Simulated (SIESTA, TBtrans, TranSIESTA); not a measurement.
# Transport through Ti chain with one Al atom in line (relaxed at zero bias, lead layers held), part 4 of 4

A study of how the conductance of Ti chain with one Al atom in line (relaxed at zero bias, lead layers held) changes with the level of theory. The current runs along the third cell vector; the first and last atoms are layers of the leads.

SIESTA 5.4.2, TranSIESTA 5.4.2 and TBtrans 5.4.2; PBE, numerical atomic orbitals (DZP), PseudoDojo norm-conserving files converted to PSML; other levels are named step by step (the session's first sound run).

So far, conductance (G₀): step 6 (transmission at zero bias, case basis TZP, energy shift …) 0.881; step 8 (case periodic cell) 1.20; step 11 (case basis SZ) 1.04.

### 13. Self-consistent junction, 0 V

This step: PBE, numerical atomic orbitals (DZP), PseudoDojo norm-conserving files converted to PSML; open system by non-equilibrium Green functions (TranSIESTA 5.4.2).

Changed here: eta 1.00e-5 eV, weight 0.3, history 3. The broadening keeps the self-energies finite; too much of it smears T(E).

Input file DEV.fdf:

```
SystemLabel DEV
NumberOfAtoms 13
NumberOfSpecies 2
%block ChemicalSpeciesLabel
  1 22 Ti
  2 13 Al
%endblock ChemicalSpeciesLabel
LatticeConstant 1.0 Ang
%block LatticeVectors
  9.000000 0.000000 0.000000
  0.000000 9.000000 0.000000
  0.000000 0.000000 29.987400
%endblock LatticeVectors
AtomicCoordinatesFormat Ang
%block AtomicCoordinatesAndAtomicSpecies
  4.500000 4.500000 1.150000 1
  4.500000 4.500000 3.450000 1
  4.500000 4.500000 5.750000 1
  4.500000 4.500000 8.050000 1
  4.500000 4.500000 10.519124 1
  4.500000 4.500000 12.447958 1
  4.500000 4.500000 14.993701 2
  4.500000 4.500000 17.539444 1
  4.500000 4.500000 19.468280 1
  4.500000 4.500000 21.937400 1
  4.500000 4.500000 24.237400 1
  4.500000 4.500000 26.537400 1
  4.500000 4.500000 28.837400 1
%endblock AtomicCoordinatesAndAtomicSpecies
XC.Functional GGA
XC.Authors PBE
PAO.BasisSize DZP
PAO.EnergyShift 0.01 Ry
PAO.SplitNorm 0.15
Mesh.Cutoff 300 Ry
ElectronicTemperature 300 K
Spin non-polarized
MaxSCFIterations 200
SCF.MustConverge true
SCF.DM.Tolerance 0.002
SCF.H.Tolerance 0.03 eV
TS.SCF.DM.Tolerance 0.0001
TS.SCF.H.Tolerance 2.205e-04 Ry
SCF.Mixer.Method Pulay
SCF.Mixer.Weight 0.3
SCF.Mixer.History 3
WriteMullikenPop 1
%block kgrid.MonkhorstPack
  1 0 0 0.0
  0 1 0 0.0
  0 0 6 0.0
%endblock kgrid.MonkhorstPack
%block TS.Elecs
  Left
  Right
%endblock TS.Elecs
%block TS.Elec.Left
  HS ELEC.TSHS
  DM-init bulk
  chemical-potential Left
  semi-inf-direction -A3
  electrode-position 1
  bulk true
  Eta 1e-05 eV
  Out-of-core true
  tbt.Out-of-core false
%endblock TS.Elec.Left
%block TS.Elec.Right
  HS ELEC.TSHS
  DM-init bulk
  chemical-potential Right
  semi-inf-direction +A3
  electrode-position end -1
  bulk true
  Eta 1e-05 eV
  Out-of-core true
  tbt.Out-of-core false
%endblock TS.Elec.Right
%block TS.ChemPots
  Left
  Right
%endblock TS.ChemPots
%block TS.ChemPot.Left
  mu V/2
  contour.eq
    begin
      C-Left
      T-Left
    end
%endblock TS.ChemPot.Left
%block TS.Contour.C-Left
  part circle
  from -80.0 eV + V/2 to -10 kT + V/2
  points 40
  method g-legendre
%endblock TS.Contour.C-Left
%block TS.Contour.T-Left
  part tail
  from prev to inf
  points 10
  method g-fermi
%endblock TS.Contour.T-Left
%block TS.ChemPot.Right
  mu -V/2
  contour.eq
    begin
      C-Right
      T-Right
    end
%endblock TS.ChemPot.Right
%block TS.Contour.C-Right
  part circle
  from -80.0 eV - V/2 to -10 kT - V/2
  points 40
  method g-legendre
%endblock TS.Contour.C-Right
%block TS.Contour.T-Right
  part tail
  from prev to inf
  points 10
  method g-fermi
%endblock TS.Contour.T-Right
TS.Elecs.Neglect.Principal true
TS.Contours.Eq.Pole 2.5 eV
%block TS.Contours.nEq
  neq
%endblock TS.Contours.nEq
%block TS.Contour.nEq.neq
  part line
  from -|V|/2 - 5 kT to |V|/2 + 5 kT
  delta 0.02 eV
  method mid-rule
%endblock TS.Contour.nEq.neq
SaveElectrostaticPotential true
DM.UseSaveDM true
SolutionMethod transiesta
TS.Voltage 0 eV
TS.SCF.dQ.Converge false
TS.Contours.nEq.Eta 0.005 eV
```

Started as:

```bash
OMP_NUM_THREADS=1 mpirun -n 2 siesta DEV.fdf > dzp.v0.scf0.out
```

The log of the run:

```text
[set-up: chosen lines alone; mixer, timer, moment and ruler lines and repeats of a warning are left out throughout]
                           *  WELCOME TO SIESTA  *
reinit: Reading from file DEV.fdf
reinit: System Label: DEV
Semicore shell(s) with  8 electrons included in the valence for Ti
# WARNING: This information might be incomplete!
siesta: System type = chain
initatomlists: Number of atoms, orbitals, and projectors:     13   241   234
redata: Spin configuration                          = none
redata: Mesh Cutoff                                 =   300.0000 Ry
redata: Max. number of SCF Iter                     =      200
Total number of electrons:   147.000000
siesta: k-grid: Number of k-points = 4
ts: Voltage                                         =    0.0000 Volts
ts: Electronic temperature                          =  300.000000 K
ts: Solution method                                 =    BTD
ts:           >> Electrodes <<
ts: >> Left
ts:   Semi-infinite direction for electrode         = negative wrt. E3
ts:   Chemical shift                                =    0.000000 eV
ts:   Electronic temperature                        =  300.000000 K
ts:   Bulk H, S in electrode region                 =    T
ts: >> Right
ts:   Semi-infinite direction for electrode         = positive wrt. E3
ts:   Chemical shift                                =    0.000000 eV
ts:   Electronic temperature                        =  300.000000 K
ts:   Bulk H, S in electrode region                 =    T
ts:            >> Residual contour <<
ts:    Number of poles                              =   16
ts:          >> Equilibrium contour <<
 Left principal cell is perfect!
 Right principal cell is perfect!
Attempting to read DM, EDM from TSDE file... Failed...
Attempting to read DM from file... Failed...
transiesta: Initialization run using siesta
InitMesh: MESH = 96 x 96 x 320 = 2949120
InitMesh: Mesh cutoff (required, used) =   300.000   314.456 Ry
[...]
iscf     Eharris(eV)        E_KS(eV)     FreeEng(eV)     dDmax    Ef(eV) dHmax(eV)
   scf:    1   -19327.676928   -19379.540916   -19379.606573  1.356406 -3.444142  5.600282
   scf:    2   -19164.448944   -19316.395886   -19316.527870  0.593618 -3.296689 40.646516
   scf:    3   -19392.601816   -19372.466468   -19372.541564  0.593544 -3.031245  9.971043
   scf:    4   -19279.161139   -19354.447187   -19354.553874  0.689967 -3.291400 31.659438
   scf:    5   -19326.099953   -19371.362324   -19371.491340  0.737618 -2.998048 11.083617
[... further lines left out ...]
   scf:  196     9097.886031   -12568.453629   -12568.489468  9.905808 -3.790377356.089493
   scf:  197    -3317.293550   -14650.564626   -14650.627968  9.884722  0.412012275.351235
   scf:  198     3869.285011   -13325.039269   -13325.075107  1.826307-11.006771483.517478
   scf:  199     3695.595518   -12609.653059   -12609.688897  7.774906 -7.594680431.236617
   scf:  200     9215.360005   -12532.728088   -12532.763926 10.133539 -3.503509356.524223
SCF_NOT_CONV: SCF did not converge in maximum number of steps (required).
[...]
Stopping Program from Node:    1
```

Run time: 4.8 min. Hardware: 2 MPI ranks of Arm Neoverse V2, shared host; peak memory 0.84 GiB.

No converged result was reached; the numbers in the log don't describe the system.

The cycle did not settle within its cap; gentler mixing or a higher electronic temperature are the usual first tries.

### 14. Results

```yaml
conductance_basis_tzp_energy_shift_0p002_ry: 0.881 G₀
conductance_periodic_cell: 1.20 G₀
conductance_basis_sz: 1.04 G₀
largest_force_component_left_on_a_free_atom_in_the_relaxation_shown_at_its_settings: 0.00496 eV/Å
```

**Reading.** The conductance is 0.881 G0 by basis TZP, energy shift 0.002 Ry and spans 0.881 (basis TZP, energy shift 0.002 Ry) to 1.20 G0 (periodic cell) over the 3 levels of the ladder counted here; side tests aren't counted. So the choice matters moderately. In the case basis TZP, energy shift 0.002 Ry the junction passes 16 % of what the lead's channels allow (their thermal mean is 5.60). A band edge or a sharp feature lies within a few thermal energies of the Fermi level, so the conductance differs from T(E_F), and it and the thermopower move with small shifts of the levels. Among rungs that give a conductance the cost spans 2.3 to 8.2 core-minutes on shared hosts, where costs within about 30 % count as alike and the number of cycles enters too; no other level comes within 10 % of the conductance by basis TZP, energy shift 0.002 Ry. No spin polarisation was allowed, although thin structures of Ti can carry moments. A band edge of the lead lies within 0.04 eV of the Fermi level in the case periodic cell, so small shifts move those values. The leads are evenly spaced chains of single atoms, an idealisation: real ones can dimerise or buckle, and some carry moments. Of the session's 17 records, 5 are not shown: repeated electrode runs and relaxations, cycles of the same form as earlier ones, some side tests of settings, or summaries that rest on unsound runs.

[Logs are printed without paths, hosts, clocks, repeated set-up lines and the standing remarks that a program may print on its own settings, such as how far it seeks lower states.]

[Hosts, paths, dates, database ids (printed as entryN), source tags and the programs' standing remarks are cut or masked in the printed files.]

[The hand estimate by Mott's formula is printed only where it lies within 25 % of the full integral.]
